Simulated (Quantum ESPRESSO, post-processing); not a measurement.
# 1T-BiTeBr, 1 layer against a metal electrode: a series in the charge of the slab, part 3 of 3

What law, if any, do the results for 1T-BiTeBr, 1 layer against a metal electrode follow against the charge of the slab?

Quantum ESPRESSO 7.5; plane-wave DFT, PBE, GBRV ultrasoft pseudopotentials.

So far. Step 4 (SCF with pw.x, 1 ×10¹³ e/cm²): Inside the slab this potential holds the local part of the pseudopotentials, which can be repulsive at the nuclei; only its value in the vacuum has a meaning of its own.

## Step 5: SCF with pw.x, -1.5 ×10¹³ e/cm²

m1.esm.in reads:

```
&control
  prefix = 'm1.esm'
  outdir = './out'
  pseudo_dir = './pseudo'
  calculation = 'scf'
  tprnfor = .true.
/
&system
  ibrav = 0
  nat = 3
  ntyp = 3
  ecutwfc = 40
  ecutrho = 200
  occupations = 'smearing'
  smearing = 'fd'
  degauss = 0.004
  assume_isolated = 'esm'
  esm_bc = 'bc3'
  tot_charge = -0.02398
/
&electrons
  conv_thr = 1e-08
  mixing_beta = 0.4
  electron_maxstep = 120
  mixing_mode = 'plain'
  startingpot = 'file'
/
ATOMIC_SPECIES
  Br  79.9040  br_pbe_v1.4.uspp.F.UPF
  Bi  208.9804  bi_pbe_v1.uspp.F.UPF
  Te  127.6000  te_pbe_v1.uspp.F.UPF
CELL_PARAMETERS angstrom
  4.27208107400000 0.00000000000000 0.00000000000000
  -2.13604053700000 3.69973073700000 0.00000000000000
  0.00000000000000 0.00000000000000 19.11082310000000
ATOMIC_POSITIONS crystal
  Br  0.666666666700 0.333333333300 0.010212417694
  Bi  0.000000000000 0.000000000000 0.106420125194
  Te  0.333333333300 0.666666666700 0.199093062194
K_POINTS automatic
  18 18 1 0 0 0
```

The run is started by

```sh
> cp -r out/m2.esm.save out/m1.esm.save
> OMP_NUM_THREADS=1 mpirun -n 4 pw.x -nk 4 -in m1.esm.in > m1.esm.out
```

Log:

```text
[banner, memory and clock lines left out]
Program PWSCF v.7.5 starts
[...]
Message from routine setup:
[...]
number of electrons       =        28.02
     number of Kohn-Sham states=           18
     kinetic-energy cutoff     =      40.0000  Ry
     charge density cutoff     =     200.0000  Ry
[...]
number of k points=    37  Fermi-Dirac smearing, width (Ry)=  0.0040
[...]
Dense  grid:    97459 G-vectors     FFT dimensions: (  40,  40, 180)
[...]
The initial density is read from file :
[...]
negative rho (up, down):  4.562E-02 0.000E+00
     Starting wfcs are   17 randomized atomic wfcs +    1 random wfcs
[...]
negative rho (up, down):  4.543E-02 0.000E+00
[...]
estimated scf accuracy    <       0.03336115 Ry
[...]
negative rho (up, down):  4.558E-02 0.000E+00
[...]
estimated scf accuracy    <       0.36559688 Ry
[...]
negative rho (up, down):  4.555E-02 0.000E+00
[...]
estimated scf accuracy    <       0.00091441 Ry
[...]
negative rho (up, down):  4.554E-02 0.000E+00
[...]
estimated scf accuracy    <       0.00005500 Ry
[...]
negative rho (up, down):  4.554E-02 0.000E+00
[...]
estimated scf accuracy    <       0.00000885 Ry
[...]
negative rho (up, down):  4.553E-02 0.000E+00
[...]
estimated scf accuracy    <       0.00000675 Ry
[...]
negative rho (up, down):  4.552E-02 0.000E+00
[...]
estimated scf accuracy    <       0.00000140 Ry
[...]
negative rho (up, down):  4.553E-02 0.000E+00
[...]
estimated scf accuracy    <       0.00000056 Ry
[...]
negative rho (up, down):  4.553E-02 0.000E+00
[...]
estimated scf accuracy    <       0.00000050 Ry
[...]
negative rho (up, down):  4.553E-02 0.000E+00
[...]
estimated scf accuracy    <       0.00000031 Ry
[...]
negative rho (up, down):  4.553E-02 0.000E+00
[...]
estimated scf accuracy    <       0.00000057 Ry
[...]
negative rho (up, down):  4.553E-02 0.000E+00
[...]
estimated scf accuracy    <       0.00000061 Ry
[...]
negative rho (up, down):  4.553E-02 0.000E+00
[...]
estimated scf accuracy    <       0.00000012 Ry
[...]
negative rho (up, down):  4.553E-02 0.000E+00
[...]
estimated scf accuracy    <       0.00000002 Ry
[...]
negative rho (up, down):  4.553E-02 0.000E+00
[...]
estimated scf accuracy    <       0.00000001 Ry
[...]
negative rho (up, down):  4.553E-02 0.000E+00
[...]
the Fermi energy is    -2.5691 ev
!    total energy              =    -258.73344547 Ry
     estimated scf accuracy    <          5.2E-09 Ry
     smearing contrib. (-TS)   =      -0.00012777 Ry
     internal energy E=F+TS    =    -258.73331770 Ry
[...]
one-electron contribution =   -4569.11248548 Ry
     hartree contribution      =    2288.10934996 Ry
     xc contribution           =    -105.15573121 Ry
     ewald contribution        =    2127.42554903 Ry
     convergence has been achieved in  16 iterations
     negative rho (up, down):  4.553E-02 0.000E+00
[...]
Total force =     0.003216     Total SCF correction =     0.000219
[...]
```

It took 93 s on 4 MPI ranks of Arm Neoverse V1, shared host; peak memory 0.58 GiB.

Numbers from this step:

| Property | Result |
| --- | --- |
| Fermi energy | -2.569 eV |
| vacuum line at the lower end of the cell, over the Fermi level | 4.612 eV |
| slope of the potential above | -0.2745 eV/Å |
| vacuum line at the upper end of the cell, over the Fermi level | 2.569 eV |

Inside the slab this potential holds the local part of the pseudopotentials, which can be repulsive at the nuclei; only its value in the vacuum has a meaning of its own.

## Step 6: Ground state, -3 ×10¹³ e/cm²

m0.esm.in, as its differences from the input of step 5:

```diff
@@ -1,3 +1,3 @@
 &control
-  prefix = 'm1.esm'
+  prefix = 'm0.esm'
   outdir = './out'
@@ -18,3 +18,3 @@
   esm_bc = 'bc3'
-  tot_charge = -0.02398
+  tot_charge = -0.04796
 /
```

The run is started by

```sh
> cp -r out/m1.esm.save out/m0.esm.save
> OMP_NUM_THREADS=1 mpirun -n 4 pw.x -nk 4 -in m0.esm.in > m0.esm.out
```

Log:

```text
[banner, memory and clock lines left out]
Program PWSCF v.7.5 starts
[...]
Message from routine setup:
[...]
number of electrons       =        28.05
     number of Kohn-Sham states=           18
     kinetic-energy cutoff     =      40.0000  Ry
     charge density cutoff     =     200.0000  Ry
[...]
number of k points=    37  Fermi-Dirac smearing, width (Ry)=  0.0040
[...]
Dense  grid:    97459 G-vectors     FFT dimensions: (  40,  40, 180)
[...]
The initial density is read from file :
[...]
negative rho (up, down):  4.557E-02 0.000E+00
     Starting wfcs are   17 randomized atomic wfcs +    1 random wfcs
[...]
negative rho (up, down):  4.538E-02 0.000E+00
[...]
estimated scf accuracy    <       0.03366303 Ry
[...]
negative rho (up, down):  4.553E-02 0.000E+00
[...]
estimated scf accuracy    <       0.36606161 Ry
[...]
negative rho (up, down):  4.550E-02 0.000E+00
[...]
estimated scf accuracy    <       0.00093334 Ry
[...]
negative rho (up, down):  4.548E-02 0.000E+00
[...]
estimated scf accuracy    <       0.00004792 Ry
[...]
negative rho (up, down):  4.547E-02 0.000E+00
[...]
estimated scf accuracy    <       0.00000887 Ry
[...]
negative rho (up, down):  4.546E-02 0.000E+00
[...]
estimated scf accuracy    <       0.00000569 Ry
[...]
negative rho (up, down):  4.546E-02 0.000E+00
[...]
estimated scf accuracy    <       0.00000069 Ry
[...]
negative rho (up, down):  4.546E-02 0.000E+00
[...]
estimated scf accuracy    <       0.00000044 Ry
[...]
negative rho (up, down):  4.546E-02 0.000E+00
[...]
estimated scf accuracy    <       0.00000040 Ry
[...]
negative rho (up, down):  4.546E-02 0.000E+00
[...]
estimated scf accuracy    <       0.00000011 Ry
[...]
negative rho (up, down):  4.546E-02 0.000E+00
[...]
estimated scf accuracy    <       0.00000011 Ry
[...]
negative rho (up, down):  4.546E-02 0.000E+00
[...]
the Fermi energy is    -1.2337 ev
!    total energy              =    -258.73682995 Ry
     estimated scf accuracy    <          2.5E-09 Ry
     smearing contrib. (-TS)   =      -0.00019596 Ry
     internal energy E=F+TS    =    -258.73663399 Ry
[...]
one-electron contribution =   -4571.60727014 Ry
     hartree contribution      =    2290.61113982 Ry
     xc contribution           =    -105.16605271 Ry
     ewald contribution        =    2127.42554903 Ry
     convergence has been achieved in  12 iterations
     negative rho (up, down):  4.546E-02 0.000E+00
[...]
Total force =     0.002344     Total SCF correction =     0.000193
[...]
```

Wall time 81 s (4 MPI ranks); peak memory 0.62 GiB; 5.4 min of CPU time.

Read from the output:

| Quantity | Value |
| --- | --- |
| Fermi energy | -1.234 eV |
| vacuum line at the lower end of the cell, over the Fermi level | 4.492 eV |
| slope of the potential above | -0.5491 eV/Å |
| vacuum line at the upper end of the cell, over the Fermi level | 1.233 eV |

Inside the slab this potential holds the local part of the pseudopotentials, which can be repulsive at the nuclei; only its value in the vacuum has a meaning of its own.

## Step 7: The series side by side

The series in one table:

```tsv
the charge of the slab (positive: electrons removed)	electrode's level over the Fermi level (eV)	far face's level over the Fermi level (eV)	field in the gap (eV/Å)
-3 ×10¹³ e/cm²	1.233	4.492	-0.5491
-1.5 ×10¹³ e/cm²	2.569	4.612	-0.2745
0 ×10¹³ e/cm²	4.753	5.558	0.000126
1 ×10¹³ e/cm²	6.385	6.364	0.1833
2 ×10¹³ e/cm²	7.244	6.394	0.3663
3 ×10¹³ e/cm²	8.094	6.407	0.5495
4.5 ×10¹³ e/cm²	9.363	6.418	0.8242
6 ×10¹³ e/cm²	10.64	6.423	1.099
7 ×10¹³ e/cm²	11.49	6.424	1.282
8 ×10¹³ e/cm²	12.34	6.424	1.465
```

## Step 8: Worked from the printed numbers

Last interval: C = Δσ/ΔV = 0.00101 e/Å² / 0.852 V × 1602 = 1.90 µF/cm².

## Step 9: Outcome

| Quantity | Value |
| --- | --- |
| mean capacitance at positive charge | 1.77 μF/cm² |
| effective gap ε₀/C | 4.99 Å |
| top atoms to electrode | 5.75 Å |

In words: The series holds 10 members; mean capacitance at positive charge: 1.77 μF/cm²; effective gap ε₀/C: 4.99 Å; top atoms to electrode: 5.75 Å (PBE, GBRV ultrasoft). Interval by interval C lies between 0.99 and 1.91 µF/cm², least between 0 and 1×10¹³ e/cm², where the slab has few states at the Fermi level. The far face's level moves by 1.93 eV over the series, so the slab's own states take part of the voltage. The labels count charge on the starting cell; on the relaxed cell the densities are 1.012 times as large. Vacuum fills the gap; ions don't answer the charge; added electrons can spill towards the electrode at the most negative charges.

[Logs are printed without paths, hosts, clocks, repeated set-up lines and the standing remarks that a program may print on its own settings, such as how far it seeks lower states.]

[Hosts, paths, dates, database ids (printed as entryN), source tags and the programs' standing remarks are cut or masked in the printed files.]

[Maps of the electrostatic potential energy from the unnamed code leave out the sawtooth potential of an applied field or a dipole correction, so their vacuum need not be flat; planar profiles and work functions include it.]
